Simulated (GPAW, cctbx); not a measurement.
# Bonding in SrGa2 as X-rays see it

Question: by how much does bonding change the X-ray structure factors of SrGa2, how firmly does DFT give the change, and what does a routine refinement make of it?

The structure was built from the AlB2 structure type, with a starting volume within about 10 % of a database entry's, and then relaxed; it need not be the stable form. All numbers below are calculated.

**1. Find the equilibrium geometry**

The density hangs on the geometry, so cell and atoms are relaxed first, with the symmetry held. The cutoff is set higher than for the density because stress converges slowly with plane waves.

Settings: GPAW 26.7.0, PBE, 570 eV, 5×5×4 k-points (along the axes of the calculation cell), Fermi–Dirac width 0.1 eV, BFGS to 0.03 eV/Å.

```text
cell
1.0
     4.358503065    0.000000000    0.000000000
    -2.179251532    3.774574377    0.000000000
     0.000000000    0.000000000    4.818435009
Sr Ga
1 2
Direct
0.000000000 0.000000000 0.000000000
0.333333333 0.666666667 0.500000000
0.666666667 0.333333333 0.500000000
```

```console
$ OMP_NUM_THREADS=1 gpaw python run.py > gpaw.log
```

```text
BFGS:    0       -8.907202        0.081640
BFGS:    1       -8.907377        0.073372
BFGS:    2       -8.908492        0.042400
BFGS:    3       -8.908533        0.040175
BFGS:    4       -8.908611        0.032000
BFGS:    5       -8.908689        0.018463
cell  4.3820 4.3820 4.7915  90.00 90.00 120.00
volume 79.678 A^3, largest force 0.000 eV/A, largest stress 0.11 GPa
```

After 5 steps the volume has changed by +0.5 % and the energy by -0.001 eV; the largest stress left is 0.11 GPa. It took 61 s on 1 core of Intel(R) Xeon(R) Processor @ 2.80GHz (Skylake/Cascade Lake) (shared host), peak memory 0.2 GiB.

Relaxed structure: P6/mmm (no. 191), a = 4.3820 Å, b = 4.3820 Å, c = 4.7915 Å, α = 90.00°, β = 90.00°, γ = 120.00°.

```
atom  mult.    x    y    z
 Sr1      1    0    0    0
 Ga1      2  1/3  2/3  1/2
```

**2. The all-electron density**

X-rays see the whole electron density, so the PAW density is rebuilt with its core regions. Subtracting spherical free atoms from the same code cancels the cores and leaves the deformation density Δρ, the part due to bonding.

Settings: PBE, 450 eV, 6×6×5 k-points (along the axes of the calculation cell), Fermi–Dirac width 0.1 eV; primitive cell of 3 atoms.

```console
$ OMP_NUM_THREADS=1 gpaw python run.py > gpaw.log
```

```text
|iter:   1|       0s |   -8.969065 | -0.22 |       |
|iter:   2|       1s |   -8.968400 | -2.01 | -1.13 |
|iter:   3|       3s |   -8.921137 | -2.34 | -1.16 |
...
|iter:   6|       7s |   -8.914786c| -5.92 | -3.06 |
|iter:   7|       9s |   -8.914791c| -7.01 | -3.51 |
|iter:   8|      10s |   -8.914789c| -8.28c| -4.34c|
```

```text
grid (48, 48, 48)  electrons 100.000  moved by bonding 0.539 e
deformation density beyond 0.5 A of the nuclei: max 0.068, min -0.051 e/A^3
atom        x       y       z   Voronoi charge  moment
Sr1    0.0000  0.0000  0.0000      0.244       0.00
Ga2    0.3333  0.6667  0.5000     -0.122       0.00
Ga3    0.6667  0.3333  0.5000     -0.122       0.00
mean inner potential of superposed free atoms 15.912 V
total magnetic moment 0.000 muB
```

Deformation density in a plane through the shortest contact of the Ga atom at the origin, in 0.01 e/Å³ (clipped at ±99); x from -1.6 to 4.1 Å, y from 2.4 down to -2.4 Å:

```text
  .   .  -3  -2   0   0  -1  -2  -2  -1   0   0  -2  -3   .   .
  .   .  -3  -2   0   0  -1  -2  -2  -1   0   0  -2  -3   .   .
 -4  -5  -3   2   3   1   0  -1  -1   0   1   3   2  -3  -5  -4
  0   2   5   6   4   1   0   0   0   0   1   4   6   5   2   0
  1   4   5   2  -2  -2   0   2   2   0  -2  -2   2   5   4   1
  0   1   0  -5   .  -4  -2   4   4  -2  -4   .  -5   0   1   0
  0   0  -3  -3   .   .  -3   5   5  -3   .   .  -3  -3   0   0
  0   1   0  -5   .  -4  -2   4   4  -2  -4   .  -5   0   1   0
  1   4   5   2  -2  -2   0   2   2   0  -2  -2   2   5   4   1
  0   2   5   6   4   1   0   0   0   0   1   4   6   5   2   0
 -4  -5  -3   2   3   1   0  -1  -1   0   1   3   2  -3  -5  -4
  .   .  -3  -2   0   0  -1  -2  -2  -1   0   0  -2  -3   .   .
  .   .  -3  -2   0   0  -1  -2  -2  -1   0   0  -2  -3   .   .
```

Atoms in or within 0.15 Å of the plane: Ga (0.0, 0.0), Ga (3.8, 2.2), Ga (3.8, -2.2), Ga (-1.3, 2.2), Ga (-1.3, -2.2), Ga (2.5, 0.0) Å. Dots mark points within about 0.45 Å of a nucleus; large values next to them are atomic features.

Ga gains most (-0.12 e) and Sr loses most (+0.24 e), as electronegativity suggests. Along the shortest contact from the Ga atom at the map's origin, Ga–Ga at 2.53 Å, Δρ is +0.07 e/Å³ at the midpoint: a modest build-up. Point values carry grid noise of about 0.01 e/Å³. The run needed 8 iterations, 18 s.

**3. Structure factors**

The Fourier components of Δρ, added to those of the free atoms, give the static X-ray structure factors; the Mott–Bethe relation turns them into the Fourier components V of the potential that fast electrons feel.

```text
static structure factors of the conventional cell: F in electrons, V (Mott-Bethe) in volts
   h  k  l      d  |F| table  |F| free   |F| DFT   change   |V| free  |V| DFT  change %
   0  0  1  4.7915    22.801    22.748    22.951    0.203     1.653    1.385    -16.2
   1  0  0  3.7949     5.503     5.528     5.453   -0.075     1.220    1.282      5.1
   1  0  1  2.9749    57.465    57.481    57.538    0.057     5.864    5.835     -0.5
   0  0  2  2.3957    78.870    78.776    78.579   -0.197     7.007    7.072      0.9
   1  1  0  2.1910    76.674    76.529    76.327   -0.202     6.481    6.537      0.9
   1  0  2  2.0258     4.710     4.783     4.861    0.078     0.523    0.505     -3.5
   1  1  1  1.9926    18.479    18.312    18.115   -0.196     1.299    1.344      3.4
   2  0  0  1.8975     4.589     4.682     4.854    0.173     0.480    0.444     -7.4
   2  0  1  1.7642    48.570    48.465    48.360   -0.105     3.676    3.695      0.5
   1  1  2  1.6168    67.897    67.689    67.672   -0.017     4.859    4.861      0.1
   0  0  3  1.5972    16.736    16.513    16.563    0.050     1.099    1.091     -0.7
   2  0  2  1.4874     4.257     4.368     4.373    0.004     0.335    0.334     -0.2
   1  0  3  1.4721    44.614    44.527    44.509   -0.018     3.051    3.053      0.1
   2  1  0  1.4343     4.236     4.342     4.281   -0.061     0.315    0.322      2.3
```

The largest X-ray change is +0.20 e on 001, 0.9 % of |F|. For electrons V goes as (Z − F)/g², so a change of F counts against Z − F, which is small at low angle and wherever the atoms' terms cancel: |V| of 001 moves by -16.2 % (1.65 to 1.39 V) against +0.9 % in |F|. The last three rows still change by up to 0.06 e; the table stops while the angles are still low. The tabulated Hartree–Fock atoms differ from the free DFT atoms by up to 0.22 e, so the choice of reference atom matters too.

**4. The functional ladder**

The same geometry is run with other functionals, to see whether the bonding signal is larger than the spread between approximations. Free atoms are LDA for LDA and PBE otherwise. Any other changed setting is in the row's label.

```
 run  ΔF 001 (e)  ΔF 110 (e)  ΔF 002 (e)  q(Ga) (e)  moved (e)  time
 PBE      +0.203      -0.202      -0.197     -0.122      0.539  18 s
 LDA      +0.210      -0.192      -0.186     -0.122      0.526  16 s
RPBE      +0.202      -0.200      -0.198     -0.127      0.579  18 s
```

At the base's settings ΔF(001) spans +0.202 to +0.210 e, a spread of 4 % of the PBE value; over the three listed reflections the spread is at most 6 %, so sign and size hold across the functionals. Times are from shared hosts.

**5. What a spherical-atom refinement makes of it**

Routine crystallography fits spherical atoms. To see the bias, intensities are simulated from tabulated atoms plus the DFT change ΔF, so that bonding alone can misfit (2592 reflections of the full sphere, merged to the counts below, to 0.5 Å, 1.5 % proportional noise plus counting noise, assumed isotropic U as listed, Δρ smeared by the mean U) and refined with cctbx over different ranges.

```csv
range,data,R1,GooF,U Sr1 (true 0.0054),U Ga1 (true 0.0059),largest shift (Å),"Δρ max, min (e/Å³)"
all data,168,0.0034,1.03,0.0054,0.0059,0.0000,"0.14, -0.23"
"low resolution, d > 0.84",46,0.0035,1.22,0.0054,0.0058,0.0000,"0.09, -0.10"
"high order, d < 0.75",108,0.0036,0.95,0.0054,0.0059,0.0000,"0.12, -0.12"
"occupancies free, d > 0.7",72,0.0033,1.10,0.0054,0.0059,0.0000,"0.09, -0.11"
```

With all data GooF is 1.03, so at this noise the bonding hardly shows; the top residual peak, near noise level, lies 1.47 Å from Ga and 2.69 Å from Sr. No U is off by more than 3 s.u. at low resolution. Symmetry fixes every coordinate, so the shifts are zero by construction. With Sr1 held at 1 and the scale free, the other occupancies refine to Ga1 1.001(0.001), within three s.u. of full.

**6. Answer**

Bonding moves 0.54 e in the primitive cell of SrGa2 and changes the structure factors of the conventional cell in the table above by at most 0.20 e (001, 0.9 %), and among reflections above 2 % of the strongest by up to 3.7 % (200). The shortest bond, Ga–Ga, has Δρ = +0.07 e/Å³ at its midpoint. At the base's settings ΔF(001) spans +0.202 to +0.210 e, a spread of 4 % of the PBE value; over the three listed reflections the spread is at most 6 %, so sign and size hold across the functionals. With all data GooF is 1.03, so at this noise the bonding hardly shows. Limits: static density, frozen cores, no spin–orbit coupling.

[Outputs are excerpts: Python notices, other lines and further rows are left out; steps that failed or that the build refused (PBEsol, TPSS) are not shown.]

[Logs are printed without paths, hosts, clocks, repeated set-up lines and the standing remarks that a program may print on its own settings, such as how far it seeks lower states.]
